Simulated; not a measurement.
**The substitutional impurity Mg_Ga in GaN (F-43m) at charge 0**

Wanted: the geometry of Mg_Ga at charge 0 in GaN (F-43m), and the states that it brings. We take a cell of 54 host atoms with 1 Ga taken out and 1 Mg put in.

Calculated with an electronic-structure code; plane-wave PAW DFT, r2SCAN; relaxation of all atoms of a supercell; PAW set soft_1.

**1. Starting point**

The cell holds 54 atoms: 26 Ga, 27 N and 1 Mg. Cell: a = 9.542 Å, b = 9.542 Å, c = 9.542 Å, α = 60.0°, β = 60.0°, γ = 60.0°. It derives from GaN (space group F-43m). Nearest the centre at fractional (0.333, 0.667, 0.667): Mg35 at 0.00 Å, N30 at 1.95 Å, N18 at 1.95 Å, N34 at 1.95 Å, N36 at 1.95 Å, Ga33 at 3.18 Å, Ga17 at 3.18 Å, Ga29 at 3.18 Å.

Coordinates:

```xyz
54
Lattice="0.0000 6.7473 6.7473 6.7473 0.0000 6.7473 6.7473 6.7473 0.0000" Properties=species:S:1:pos:R:3 pbc="T T T"
Ga    0.0000    0.0000    0.0000
N     1.1245    1.1245    1.1245
Ga    2.2491    2.2491    0.0000
N     3.3736    3.3736    1.1245
Ga    4.4982    4.4982    0.0000
N     5.6227    5.6227    1.1245
Ga    2.2491    0.0000    2.2491
N     3.3736    1.1245    3.3736
Ga    4.4982    2.2491    2.2491
N     5.6227    3.3736    3.3736
Ga    6.7473    4.4982    2.2491
N     7.8718    5.6227    3.3736
Ga    4.4982    0.0000    4.4982
N     5.6227    1.1245    5.6227
Ga    6.7473    2.2491    4.4982
N     7.8718    3.3736    5.6227
Ga    8.9964    4.4982    4.4982
N    10.1209    5.6227    5.6227
Ga    0.0000    2.2491    2.2491
N     1.1245    3.3736    3.3736
Ga    2.2491    4.4982    2.2491
N     3.3736    5.6227    3.3736
Ga    4.4982    6.7473    2.2491
N     5.6227    7.8718    3.3736
Ga    2.2491    2.2491    4.4982
N     3.3736    3.3736    5.6227
Ga    4.4982    4.4982    4.4982
N     5.6227    5.6227    5.6227
Ga    6.7473    6.7473    4.4982
N     7.8718    7.8718    5.6227
Ga    4.4982    2.2491    6.7473
N     5.6227    3.3736    7.8718
Ga    6.7473    4.4982    6.7473
N     7.8718    5.6227    7.8718
Mg    8.9964    6.7473    6.7473
N    10.1209    7.8718    7.8718
Ga    0.0000    4.4982    4.4982
N     1.1245    5.6227    5.6227
Ga    2.2491    6.7473    4.4982
N     3.3736    7.8718    5.6227
Ga    4.4982    8.9964    4.4982
N     5.6227   10.1209    5.6227
Ga    2.2491    4.4982    6.7473
N     3.3736    5.6227    7.8718
Ga    4.4982    6.7473    6.7473
N     5.6227    7.8718    7.8718
Ga    6.7473    8.9964    6.7473
N     7.8718   10.1209    7.8718
Ga    4.4982    4.4982    8.9964
N     5.6227    5.6227   10.1209
Ga    6.7473    6.7473    8.9964
N     7.8718    7.8718   10.1209
Ga    8.9964    8.9964    8.9964
N    10.1209   10.1209   10.1209
```

The host's dielectric constants go in as inputs: 6.00 for the electrons alone, 10.56 with the ions, computed on the host (DFPT, PBEsol, on the r2SCAN cell), and a cell off the functional's own equilibrium shifts the ionic part.

The cell's shortest repeat is 9.5 Å.

Spin is on, and the cell's moment is fixed at 1 μB.

**2. Relaxation, r2SCAN**

Each atom starts 0.05 Å or so off its site in a random direction: a symmetric start keeps its symmetry, and would miss off-centre moves and Jahn–Teller distortions. Forces are taken on a 2×2×2 shifted mesh. The electron count is odd, so at least one spin is unpaired; this run locks the moment at 1 μB.

q0_M1.relax/input.yaml

```yaml
crystal:
  lattice:
    - [0.0, 2.24909694, 2.24909694]
    - [2.24909694, 0.0, 2.24909694]
    - [2.24909694, 2.24909694, 0.0]
  atoms:
    - { symbol: Ga, position: [0.0, 0.0, 0.0] }
    - { symbol: "N", position: [0.25, 0.25, 0.25] }
  supercell: [3, 3, 3]
  defects: [{ substitution: { at: 34, symbol: Mg } }]
basis:
  ecutwfc: 500
  xc_grid: 2
hamiltonian:
  xc: r2scan
  pseudopotentials: { kind: paw, paw: { folder: soft_1 } }
kpoints:
  mp_grid: { grid: [2, 2, 2], shift: [0.5, 0.5, 0.5] }
magnetization:
  spin_polarized: true
  initial_magnetization: 1
  spin_locking: { lock_magnetization: hard }
scf:
  occupations: { method: fixed }
  max_iter: 80
output:
  forces: true
  charged_corrections:
    epsilon: 6.0
    static_epsilon: 10.56
    defect_position: [0.333333, 0.666667, 0.666667]
relax:
  f_tol: 0.02
  max_steps: 60
  random_displacement: { amplitude: 0.05, seed: 9601 }
checkpoint:
  write: "../q0_M1.relax.run"
  compress: false
  write_wavefunctions: false
  write_every: 100000
```

Launch:

```sh
$ dft run input.yaml --threads 8 --pin off --max-ram 18841MiB --backend cpu --events-out ev --progress --plain --runs-dir out
```

Numbers of over 12 decimals in the logs are rounded to 6 here.

Output:

```text
[... repeated set-up lines and file paths are left out, and long positions are rounded to six places ...]
Warning: This run holds its total moment fixed (magnetization.spin_locking.lock_magnetization: hard) and mixes its density by anderson or broyden (scf.mixing.algorithm, typed or taken by auto). [...]
Engine: dft, aarch64-unknown-linux-gnu
Pseudopotentials: kind: paw
Pseudopotential: Ga, paw, valence charge 13, recommended cutoff 500 eV (meta_gga), soft_1/Ga.paw
Pseudopotential: N, paw, valence charge 5, recommended cutoff 500 eV (meta_gga), soft_1/N.paw
Pseudopotential: Mg, paw, valence charge 10, recommended cutoff 500 eV (meta_gga), soft_1/Mg.paw
Functional definition: r2SCAN
  parameter k0 = 0.174
  parameter k1 = 0.065
  parameter a1 = 4.9479
  exchange = r2scan_x(k0 = k0, k1 = k1, a1 = a1)
  correlation = r2scan_c
Crystal: 54 atoms, lattice volume = 614.353 Å³
Basis set: ecut = 500 eV, 15593 PW (Γ), exchange–correlation on 144×144×144 points (8 copies of the dense FFT grid, shifted against one another)
Bands: 296, of which v1, the nominal top of the filled ones, is band 242 counted from 1 (241 counted from 0)
Symmetry: 1 space group operations
k-points: 4 of 8 (time reversal used)
Non-local potential: Ga, projectors of the file, l = 0: 2, l = 1: 2, l = 2: 3, l = 3: 1
Non-local potential: N, projectors of the file, l = 0: 2, l = 1: 2, l = 2: 1
Non-local potential: Mg, projectors of the file, l = 0: 3, l = 1: 2, l = 2: 1
PAW form: soft (Blöchl's): semilocal exchange-correlation on the pseudo side does not see the compensation charge
PAW frozen core: Ga, regenerated for the run's functional (the file was generated under x = pbe(κ = 0.804, μ = 0.219515), c = pbe(β = 0.066725))
PAW frozen core: N, regenerated for the run's functional (the file was generated under x = pbe(κ = 0.804, μ = 0.219515), c = pbe(β = 0.066725))
PAW frozen core: Mg, regenerated for the run's functional (the file was generated under x = pbe(κ = 0.804, μ = 0.219515), c = pbe(β = 0.066725))
PAW one-centre angular grid: Ga, 590 points (default); XC on 160 Gauss nodes
PAW one-centre angular grid: N, 302 points (default); XC on 160 Gauss nodes
PAW one-centre angular grid: Mg, 302 points (default); XC on 224 Gauss nodes
Initial density: superposition of atomic densities (chi_scale 0.1, normalization cell, long waves kept (reshape's long-wave potential 0.06 eV rms))
Starting moments: Σ|m| = 1 μB on 54 of 54 sites
Initial wavefunctions: pseudopotential atomic-orbital guess
Functional: x = r2scan, c = r2scan; τ floored in thin density (d = 2e-4 eV/Å³)
SCF iter   1: F=—  HF=-110908.466065 eV  |F-HF|=—  |Δ(HF+E_count)|=         —  Δρ=5.78e-2 (↑5.73e-2 ↓5.78e-2)  dr2=6.86e1  dr2_τ=1.92e0  dr2_m=2.90e-2  M=1.000 μB ∫|m|=1.029 μB  β_m=1.20  ethr=3.10e-3  ⟨swp⟩=4.0  Hψ=6284  notcnv=0  defer=384
preconditioner: auto → Resta (q_TF=auto, 2.621 Å⁻¹)  ε∞=4.4  [insulator: Δε(μ)=0.022 eV  Ē_g=17.777 eV  n_scr=168 (ndim 8)  ℏωp=32.7 eV  f_vac=0.000  ε∞_Penn≈4.4]
spin=Collinear: Resta preconditioning applied to the charge; magnetization (m = ρ↑ − ρ↓) channel mixes plain (no charge-response kernel on spin).
SCF iter   2: F=—  HF=-110897.223952 eV  |F-HF|=—  |Δ(HF+E_count)|=    1.12e1  Δρ=3.69e-2 (↑3.69e-2 ↓3.62e-2)  dr2=2.44e1  dr2_τ=1.01e-1  dr2_m=4.65e-3  M=1.000 μB ∫|m|=1.210 μB  β_m=1.20  ethr=3.10e-3  ⟨swp⟩=2.0  Hψ=4401  notcnv=0  defer=405  κ⁻¹=1.0e0(r=1)
SCF iter   3: F=—  HF=-110895.268005 eV  |F-HF|=—  |Δ(HF+E_count)|=    1.96e0  Δρ=1.74e-2 (↑1.66e-2 ↓1.74e-2)  dr2=3.94e0  dr2_τ=2.39e-2  dr2_m=1.00e-2  M=1.000 μB ∫|m|=1.292 μB  β_m=1.20  ethr=3.10e-3  ⟨swp⟩=2.0  Hψ=3878  notcnv=0  defer=408  κ⁻¹=7.5e-2(r=2)
SCF iter   4: F=—  HF=-110895.253034 eV  |F-HF|=—  |Δ(HF+E_count)|=   1.50e-2  Δρ=9.65e-3 (↑9.65e-3 ↓9.43e-3)  dr2=1.27e0  dr2_τ=1.22e-2  dr2_m=1.40e-3  M=1.000 μB ∫|m|=1.235 μB  β_m=1.20  ethr=8.17e-4  ⟨swp⟩=2.0  Hψ=2608  notcnv=0  defer=416  κ⁻¹=1.4e-2(r=3)
SCF iter   5: F=—  HF=-110895.221819 eV  |F-HF|=—  |Δ(HF+E_count)|=   3.12e-2  Δρ=3.07e-3 (↑2.63e-3 ↓3.07e-3)  dr2=1.59e-1  dr2_τ=1.39e-3  dr2_m=3.33e-3  M=1.000 μB ∫|m|=1.212 μB  β_m=1.20  ethr=2.63e-4  ⟨swp⟩=2.4  Hψ=3144  notcnv=0  defer=420  κ⁻¹=9.8e-4(r=4)
SCF iter   6: F=—  HF=-110895.244732 eV  |F-HF|=—  |Δ(HF+E_count)|=   2.29e-2  Δρ=1.89e-3 (↑1.61e-3 ↓1.89e-3)  dr2=4.32e-2  dr2_τ=6.69e-4  dr2_m=1.18e-3  M=1.000 μB ∫|m|=1.228 μB  β_m=1.20  ethr=3.30e-5  ⟨swp⟩=2.0  Hψ=3699  notcnv=0  defer=420  κ⁻¹=6.8e-4(r=5)
SCF iter   7: F=—  HF=-110895.260363 eV  |F-HF|=—  |Δ(HF+E_count)|=   1.56e-2  Δρ=1.34e-3 (↑1.34e-3 ↓1.28e-3)  dr2=1.97e-2  dr2_τ=1.41e-4  dr2_m=2.74e-4  M=1.000 μB ∫|m|=1.228 μB  β_m=1.20  ethr=8.93e-6  ⟨swp⟩=2.5  Hψ=3707  notcnv=0  defer=420  κ⁻¹=2.2e-4(r=6)
SCF iter   8: F=—  HF=-110895.269233 eV  |F-HF|=—  |Δ(HF+E_count)|=   8.87e-3  Δρ=9.28e-4 (↑7.10e-4 ↓9.28e-4)  dr2=7.98e-3  dr2_τ=5.79e-5  dr2_m=3.57e-4  M=1.000 μB ∫|m|=1.226 μB  β_m=1.20  ethr=4.07e-6  ⟨swp⟩=2.0  Hψ=3687  notcnv=0  defer=420  κ⁻¹=7.1e-5(r=7)
SCF iter   9: F=—  HF=-110895.271405 eV  |F-HF|=—  |Δ(HF+E_count)|=   2.17e-3  Δρ=6.45e-4 (↑5.22e-4 ↓6.45e-4)  dr2=4.72e-3  dr2_τ=2.36e-5  dr2_m=1.45e-4  M=1.000 μB ∫|m|=1.227 μB  β_m=1.20  ethr=1.65e-6  ⟨swp⟩=2.0  Hψ=4106  notcnv=0  defer=420  κ⁻¹=2.9e-5(r=8)
SCF iter  10: F=—  HF=-110895.271917 eV  |F-HF|=—  |Δ(HF+E_count)|=   5.11e-4  Δρ=4.19e-4 (↑3.44e-4 ↓4.19e-4)  dr2=1.73e-3  dr2_τ=2.15e-5  dr2_m=1.48e-4  M=1.000 μB ∫|m|=1.226 μB  β_m=1.20  ethr=9.76e-7  ⟨swp⟩=2.0  Hψ=3735  notcnv=0  defer=420  κ⁻¹=1.6e-5(r=8)
SCF iter  11: F=—  HF=-110895.272290 eV  |F-HF|=—  |Δ(HF+E_count)|=   3.73e-4  Δρ=2.15e-4 (↑2.05e-4 ↓2.15e-4)  dr2=5.19e-4  dr2_τ=4.49e-6  dr2_m=1.66e-5  M=1.000 μB ∫|m|=1.226 μB  β_m=1.20  ethr=3.58e-7  ⟨swp⟩=2.0  Hψ=3715  notcnv=0  defer=420  κ⁻¹=1.5e-4(r=8)
SCF iter  12: F=—  HF=-110895.272410 eV  |F-HF|=—  |Δ(HF+E_count)|=   1.20e-4  Δρ=1.43e-4 (↑1.13e-4 ↓1.43e-4)  dr2=1.99e-4  dr2_τ=3.07e-6  dr2_m=2.22e-5  M=1.000 μB ∫|m|=1.226 μB  β_m=1.20  ethr=1.07e-7  ⟨swp⟩=2.0  Hψ=3695  notcnv=0  defer=420  κ⁻¹=9.0e-5(r=8)
SCF iter  13: F=—  HF=-110895.272467 eV  |F-HF|=—  |Δ(HF+E_count)|=   5.71e-5  Δρ=6.08e-5 (↑6.08e-5 ↓5.69e-5)  dr2=4.93e-5  dr2_τ=4.91e-7  dr2_m=2.72e-6  M=1.000 μB ∫|m|=1.226 μB  β_m=1.20  ethr=4.13e-8  ⟨swp⟩=2.0  Hψ=3707  notcnv=0  defer=420  κ⁻¹=2.3e-4(r=8)
SCF iter  14: F=—  HF=-110895.272488 eV  |F-HF|=—  |Δ(HF+E_count)|=   2.07e-5  Δρ=2.24e-5 (↑2.22e-5 ↓2.24e-5)  dr2=5.06e-6  dr2_τ=6.46e-8  dr2_m=2.59e-7  M=1.000 μB ∫|m|=1.226 μB  β_m=1.20  ethr=2.07e-9  ⟨swp⟩=2.0  Hψ=7420  notcnv=0  κ⁻¹=4.0e-4(r=8)
SCF iter  15: F=-110895.272499 eV  HF=-110895.272494 eV  |F-HF|=5.35e-6  |Δ(HF+E_count)|=   6.02e-6  Δρ=1.73e-5 (↑1.56e-5 ↓1.73e-5)  dr2=2.59e-6  dr2_τ=2.69e-8  dr2_m=3.99e-8  M=1.000 μB ∫|m|=1.226 μB  ethr=1.05e-9  ⟨swp⟩=3.0  Hψ=6056  notcnv=0
SCF 1 converged in 15 iterations: F = -110895.272499 eV  dr2 = 2.59e-6
  greatest PAW one-centre occupation: 1.000 electrons in one spin orbital (limit 2), on the Mg atom at site 34 (counted from 0), in its partial waves of l = 0
relax step   1: F+E_penalty+E_count = -110895.27249898 eV  Δ(F+E_penalty+E_count) = +0.000e0 eV  max|allowed force component| = 2.170e0 eV/Å  Δτ_max = 0.0000 Å  (15 SCF iters, dr2 threshold 1.00e-5 eV, accepted)
[... the SCF cycles and remarks between the steps are left out from here to the last step ...]
relax step   2: F+E_penalty+E_count = -110896.50851477 eV  Δ(F+E_penalty+E_count) = -1.236e0 eV  max|allowed force component| = 1.208e0 eV/Å  Δτ_max = 0.0703 Å  (9 SCF iters, dr2 threshold 1.00e-4 eV, accepted)
relax step   3: F+E_penalty+E_count = -110896.92446595 eV  Δ(F+E_penalty+E_count) = -4.160e-1 eV  max|allowed force component| = 9.257e-2 eV/Å  Δτ_max = 0.0692 Å  (9 SCF iters, dr2 threshold 9.12e-5 eV, accepted)
relax step   4: F+E_penalty+E_count = -110896.91945495 eV  Δ(F+E_penalty+E_count) = +5.011e-3 eV  max|allowed force component| = 1.898e-1 eV/Å  Δτ_max = 0.0204 Å  (16 SCF iters, dr2 threshold 5.36e-7 eV, rejected (line search))
relax step   5: F+E_penalty+E_count = -110896.92656831 eV  Δ(F+E_penalty+E_count) = -2.102e-3 eV  max|allowed force component| = 2.557e-2 eV/Å  Δτ_max = 0.0100 Å  (16 SCF iters, accepted)
relax step   6: F+E_penalty+E_count = -110896.92679937 eV  Δ(F+E_penalty+E_count) = -2.311e-4 eV  max|allowed force component| = 6.411e-3 eV/Å  Δτ_max = 0.0041 Å  (10 SCF iters, accepted)
relax step   7: F+E_penalty+E_count = -110896.92681234 eV  Δ(F+E_penalty+E_count) = -1.297e-5 eV  max|allowed force component| = 1.210e-3 eV/Å  Δτ_max = 0.0008 Å  (7 SCF iters, accepted)
SCF iter   1: F=—  HF=-110896.926813 eV  |F-HF|=—  |Δ(HF+E_count)|=         —  Δρ=7.40e-6 (↑7.01e-6 ↓7.40e-6)  dr2=5.16e-7  dr2_τ=3.42e-7  dr2_m=2.23e-9  M=1.000 μB ∫|m|=1.236 μB  β_m=1.20  ethr=1.06e-9  ⟨swp⟩=3.0  Hψ=6496  notcnv=0  defer=395
SCF iter   2: F=—  HF=-110896.926813 eV  |F-HF|=—  |Δ(HF+E_count)|=   4.14e-7  Δρ=5.13e-6 (↑5.13e-6 ↓5.07e-6)  dr2=2.32e-7  dr2_τ=7.03e-10  dr2_m=8.76e-11  M=1.000 μB ∫|m|=1.236 μB  β_m=1.20  ethr=1.07e-10  ⟨swp⟩=2.0  Hψ=4383  notcnv=0  defer=395  κ⁻¹=1.0e0(r=1)
SCF iter   3: F=-110896.926813 eV  HF=-110896.926813 eV  |F-HF|=6.69e-9  |Δ(HF+E_count)|=   2.43e-8  Δρ=2.69e-6 (↑2.63e-6 ↓2.69e-6)  dr2=6.53e-8  dr2_τ=3.56e-10  dr2_m=1.18e-10  M=1.000 μB ∫|m|=1.236 μB  ethr=2.07e-11  ⟨swp⟩=1.5  Hψ=6057  notcnv=0
SCF 8 converged in 3 iterations: F = -110896.926813 eV  dr2 = 6.53e-8
relax step   8: F+E_penalty+E_count = -110896.92681314 eV  Δ(F+E_penalty+E_count) = -7.979e-7 eV  max|allowed force component| = 2.992e-4 eV/Å  Δτ_max = 0.0001 Å  (3 SCF iters, accepted)
NSCF: frozen V_eff on 4 k-points
the band table was solved once a step of the walk had ended and its energy, with any forces and stress, was formed, with the checks that follow a solve (9305 applications of the Hamiltonian). They found nothing against the state; [...]
iter 1 solved again at ethr=1.35e-11 eV; its pass at ethr=3.10e-3 eV (dr2=6.53e-8 eV) is discarded
SCF iter   1: F=—  HF=-110896.926813 eV  |F-HF|=—  |Δ(HF+E_count)|=         —  Δρ=2.69e-6 (↑2.63e-6 ↓2.69e-6)  dr2=6.53e-8  dr2_τ=3.56e-10  dr2_m=1.18e-10  M=1.000 μB ∫|m|=1.236 μB  β_m=1.20  ethr=1.35e-11  ⟨swp⟩=1.0  Hψ=6592  notcnv=0
SCF iter   2: F=-110896.926813 eV  HF=-110896.926813 eV  |F-HF|=8.44e-10  |Δ(HF+E_count)|=  4.07e-10  Δρ=1.87e-6 (↑1.87e-6 ↓1.87e-6)  dr2=3.48e-8  dr2_τ=1.18e-10  dr2_m=1.85e-11  M=1.000 μB ∫|m|=1.236 μB  ethr=1.35e-11  ⟨swp⟩=2.0  Hψ=4332  notcnv=0
SCF 9 converged in 2 iterations: F = -110896.926813 eV  dr2 = 3.48e-8
NSCF: frozen V_eff on 4 k-points
the band table was solved once a step of the walk had ended and its energy, with any forces and stress, was formed, with the checks that follow a solve (7115 applications of the Hamiltonian). They found nothing against the state; [...]
SCF converged after 2 iterations
Stability not checked: this state was not tested for a lower state beside it, because the mixer in use, unlike msr1, does not test its closes by its own steps (another_mixer; see scf.mixing.algorithm and scf.lower_state_search)
Magnetization: 1.0000 μB (242.0000 up, 241.0000 down)
Absolute magnetization: 1.2374 μB (∫|ρ↑−ρ↓|, with the PAW one-centre terms)
Spin contamination: 0.0020 ħ² per cell (⟨S²⟩ above its minimum at these occupations)
Per-site moments (μB) at R_I (Å): [(0.000357617, 0.803162), (0.015841, 0.803996), (0.000363869, 0.802736), [... 51 left out ...]
Free energy (F): -110896.926813 eV
Harris-Foulkes:  -110896.926813 eV  (|F-HF|=8.44e-10)
Internal energy: -110896.926813 eV  (E = F + TS)
E sigma→0 (E₀):  -110896.926813 eV
Fermi energy:    9.355072 (↑ 9.238847, ↓ 9.355072) eV
--- Per-component energies (eV) ---
  E_band       = -742.236289
  E_kinetic    = 6454.193686
  E_local      = -38624.171538  (includes V_loc(G=0)·N_el)
  E_nonlocal   = -1148.935388
  E_hartree    = 23981.153729
  E_xc         = -3097.762003
  E_vxc        = -3762.710559  (∫ρ·V_xc dr)
  E_paw        = -56108.113512  (= ΣΔE_a)
  E_vpaw       = -11829.038788  (= ΣTr[D̂ρ^β])
  E_aug_tail   = 0.000454  (compensation charges beyond the density's cutoff)
  E_vtau       = 206.118765  (kinetic-family band-sum trace: ∫τ·v_τ [+ j·A + Jᵃ·Aᵃ] dr)
  E_ewald      = -42335.488084
  E_core_change = -17.804157  (= ΣΔE_core)
  E_smearing   = -0.000000  (= −TS)
  E_closure    = 0.000000  (closes the sum)
  Σ components = -110896.926813   (vs F -110896.926813, Δ=0.00e0)
--- Forces (eV/Å), atoms counted from 1 ---
  atom   1  Ga    -0.00001794     0.00021672    -0.00012742
  atom   2  N      0.00018759     0.00019619     0.00006439
  [... 14 atoms left out ...]
  atom  17  Ga     0.00005510     0.00012951    -0.00004033
  atom  18  N      0.00015291    -0.00024377     0.00000759
  [... 6 atoms left out ...]
  atom  25  Ga    -0.00008310     0.00027683    -0.00020002
  [... 3 atoms left out ...]
  atom  29  Ga     0.00007218     0.00013025    -0.00012201
  atom  30  N     -0.00004146     0.00002814    -0.00003124
  [... 2 atoms left out ...]
  atom  33  Ga     0.00012143     0.00019508     0.00000626
  atom  34  N     -0.00000175    -0.00013195     0.00004140
  atom  35  Mg    -0.00002761     0.00011001     0.00003494
  atom  36  N      0.00000887    -0.00019592    -0.00009643
  [... 10 atoms left out ...]
  atom  47  Ga     0.00001307     0.00021493    -0.00027214
  [... 7 atoms left out ...]
  max |Σ_I F_I| component: 4.47e-3 eV/Å
--- Band table (eV; the first three rows and the last of 8) ---
  k-point 0 ↑: bands = ["-66.1076", "-31.2343", "-31.2300", "-31.2154", [... 288 left out ...] "18.8138", "18.9241", "19.6763", "20.0834"]
  k-point 1 ↑: bands = ["-66.1076", "-31.2343", "-31.2300", "-31.2154", [... 288 left out ...] "18.4078", "19.0432", "19.2467", "19.5321"]
  [... further k-points left out ...]
--- Relaxed structure (8 steps of the walk, 7 accepted, 0 SCFs on fresh bases) ---
  F+E_penalty+E_count = -110896.92681314 eV   max|allowed force component| = 2.992e-4 eV/Å
  atoms:
    - { symbol: Ga, position: [0.000761, 0.000145, -0.000716] }
    - { symbol: N, position: [0.083826, 0.083681, 0.082849] }
    [... 14 atoms left out ...]
    - { symbol: Ga, position: [-0.000150, 0.667552, 0.666899] }
    - { symbol: N, position: [0.072159, 0.754127, 0.753076] }
    [... 6 atoms left out ...]
    - { symbol: Ga, position: [0.334382, 0.333824, -0.001449] }
    [... 3 atoms left out ...]
    - { symbol: Ga, position: [0.334437, 0.333172, 0.666955] }
    - { symbol: N, position: [0.420413, 0.406191, 0.752882] }
    [... 2 atoms left out ...]
    - { symbol: Ga, position: [0.334374, 0.667546, 0.332346] }
    - { symbol: N, position: [0.420632, 0.754155, 0.404558] }
    - { symbol: Mg, position: [0.333921, 0.666968, 0.666458] }
    - { symbol: N, position: [0.419892, 0.753459, 0.752357] }
    [... 10 atoms left out ...]
    - { symbol: Ga, position: [0.666049, 0.333781, 0.666914] }
    [... 7 atoms left out ...]
```

Wall time 8.9 min (8 threads of Arm Neoverse V2, shared host); peak memory 8.6 GiB.

The steps of the relaxation:

| step | energy less that of the first step (eV) | largest force component (eV/Å) |
| --- | --- | --- |
| 1 | 0.0000 | 2.1699 |
| 2 | -1.2360 | 1.2077 |
| 3 | -1.6520 | 0.0926 |
| 4 | -1.6470 | 0.1898 |
| 5 | -1.6541 | 0.0256 |
| 6 | -1.6543 | 0.0064 |
| 7 | -1.6543 | 0.0012 |
| 8 | -1.6543 | 0.0003 |

Relaxation step 4 was tried and not accepted.

The atoms that moved most (Å, from the sites as typed, ahead of the random displacement, the mean shift of all atoms taken out):

| atom | dx | dy | dz | length |
| --- | --- | --- | --- | --- |
| N34 | -0.053 | -0.054 | 0.050 | 0.091 |
| N18 | 0.049 | -0.054 | -0.053 | 0.090 |
| N30 | -0.051 | 0.045 | -0.050 | 0.085 |
| N36 | 0.040 | 0.038 | 0.040 | 0.068 |
| Ga31 | -0.006 | -0.005 | 0.015 | 0.017 |
| Ga53 | 0.015 | -0.004 | -0.006 | 0.017 |
| Ga23 | -0.005 | 0.015 | -0.005 | 0.017 |
| Ga29 | 0.001 | 0.010 | 0.001 | 0.010 |

The largest force component ends at 0.0003 eV/Å, within the tolerance of 0.02 eV/Å. The energy fell by 1.65 eV, counted from the randomly displaced start.

Neighbours of Mg35 at the end:

| atom | distance (Å) |
| --- | --- |
| N36 | 2.013 |
| N30 | 2.032 |
| N18 | 2.039 |
| N34 | 2.040 |
| Ga31 | 3.170 |
| Ga53 | 3.170 |
| Ga23 | 3.172 |
| Ga25 | 3.174 |
| Ga47 | 3.174 |
| Ga13 | 3.175 |
| Ga51 | 3.176 |
| Ga5 | 3.178 |
| Ga21 | 3.179 |
| Ga29 | 3.180 |
| Ga17 | 3.183 |
| Ga33 | 3.183 |

**3. Summary of results**

```
charge                                                                 : 0
total moment                                                           : 1.00 μB, locked in the input
energy gained in the first finished relaxation of this state as set up : 1.65 eV, from the randomly displaced start
largest displacement from the ideal sites                              : 0.09 Å
neighbours of Mg35                                                     : N 2.01, N 2.03, N 2.04, N 2.04, Ga 3.17, Ga 3.17, Ga 3.17, Ga 3.17, Ga 3.17, Ga 3.18, Ga 3.18, Ga 3.18, Ga 3.18, Ga 3.18 Å
move of Mg35 off its site                                              : 0.00 Å
```

What this shows: At charge 0 the cell relaxes by 1.65 eV from its start (a figure that depends in part on that start) in its first finished relaxation; after the last one (r2SCAN) atoms stand up to 0.09 Å from the ideal sites. The energy fell by 1.654 eV from the randomly displaced start; against the sites as typed, N34 ends farthest off, by 0.09 Å, once the mean shift is taken out. The character of the states at the filling edge was not obtained, because no run with that analysis finished for this charge. What this leaves open: r2SCAN makes the gap too small and tends to spread out bound carriers.

[Logs are printed without paths, hosts, clocks, repeated set-up lines and the standing remarks that a program may print on its own settings, such as how far it seeks lower states.]

[Hosts, paths, dates, database ids (printed as entryN), source tags and the programs' standing remarks are cut or masked in the printed files.]

[A defect's name tells the site on which it was built; relaxed atoms can leave that site.]

[For some hosts the program warned that the k-mesh of the response run may be too coarse for force constants and the static dielectric constant; such warnings are not shown here.]
